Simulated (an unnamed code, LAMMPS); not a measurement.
**A faulty run on ionic liquid MMIM+ FSI- with water at 350 K (131 atoms)**

Program: the unnamed code. The cell: 25 C, 15 N, 49 H, 10 S, 22 O and 10 F.

input.yaml

```yaml
crystal:
  lattice:
    - [11.68592, 0.0, 0.0]
    - [0.0, 11.68592, 0.0]
    - [0.0, 0.0, 11.68592]
  atoms:
    - { symbol: C, position: [0.6391, 0.83964, 0.9256] }
    - { symbol: "N", position: [0.62515, 0.84628, 0.04818] }
    - { symbol: C, position: [0.7067, 0.82028, 0.12818] }
    - { symbol: C, position: [0.6564, 0.84849, 0.23263] }
    - { symbol: "N", position: [0.54741, 0.89126, 0.20718] }
    - { symbol: C, position: [0.4587, 0.90903, 0.28766] }
    - { symbol: C, position: [0.52917, 0.88686, 0.09742] }
    - { symbol: H, position: [0.6193, 0.9164, 0.88281] }
    - { symbol: H, position: [0.58808, 0.7688, 0.89967] }
    - { symbol: H, position: [0.72781, 0.80978, 0.91237] }
    - { symbol: H, position: [0.78739, 0.78468, 0.10077] }
    - { symbol: H, position: [0.67994, 0.82408, 0.31856] }
    - { symbol: H, position: [0.40781, 0.8351, 0.30807] }
    - { symbol: H, position: [0.39235, 0.96024, 0.2425] }
    - { symbol: H, position: [0.4936, 0.9506, 0.36706] }
    - { symbol: H, position: [0.44507, 0.89489, 0.06247] }
    - { symbol: C, position: [0.99086, 0.1992, 0.85777] }
    - { symbol: "N", position: [0.00214, 0.07867, 0.88583] }
    [... 107 atom lines left out ...]
    - { symbol: O, position: [0.15323, 0.2336, 0.20552] }
    - { symbol: H, position: [0.22904, 0.19605, 0.19264] }
    - { symbol: H, position: [0.15297, 0.31076, 0.16853] }
    - { symbol: O, position: [0.6535, 0.51652, 0.33888] }
    - { symbol: H, position: [0.59062, 0.4624, 0.31793] }
    - { symbol: H, position: [0.70341, 0.53002, 0.27068] }
kpoints:
  mp_grid: { grid: [1, 1, 1] }
hamiltonian:
  xc: pbe
  dispersion: d4
scf:
  occupations: { method: tetrahedron }
  eigensolver: { kind: { support_functions: { accuracy: low } } }
  max_iter: 75
output:
  forces: true
```

The run is started by

```sh
dft run input.yaml --threads 8 --pin off --max-ram 15872MiB --backend cpu --events-out ev --progress --plain --runs-dir out
```

The log of the run:

```text
Error: scf.eigensolver.kind.support_functions with scf.occupations.method: tetrahedron|tetrahedron_uncorrected — tetrahedra are not implemented on support functions; set another scf.occupations.method, or use scf.eigensolver.kind: auto
```

The job ended after 0.03 s (8 threads of Intel Xeon Platinum 8259CL at 2.50GHz (Skylake/Cascade Lake), shared host; peak memory 0.045 GiB).

What is at fault here, and what would mend it?

Tetrahedra on support functions: support_functions.accuracy = "low" and scf.occupations.method = "tetrahedron".

The fix is to go back to the occupations of the reference.

The program refused it before any cycle.

[Logs are printed without paths, hosts, clocks, repeated set-up lines and the standing remarks that a program may print on its own settings, such as how far it seeks lower states.]

[Hosts, paths, dates, database ids (printed as entryN), source tags and the programs' standing remarks are cut or masked in the printed files.]
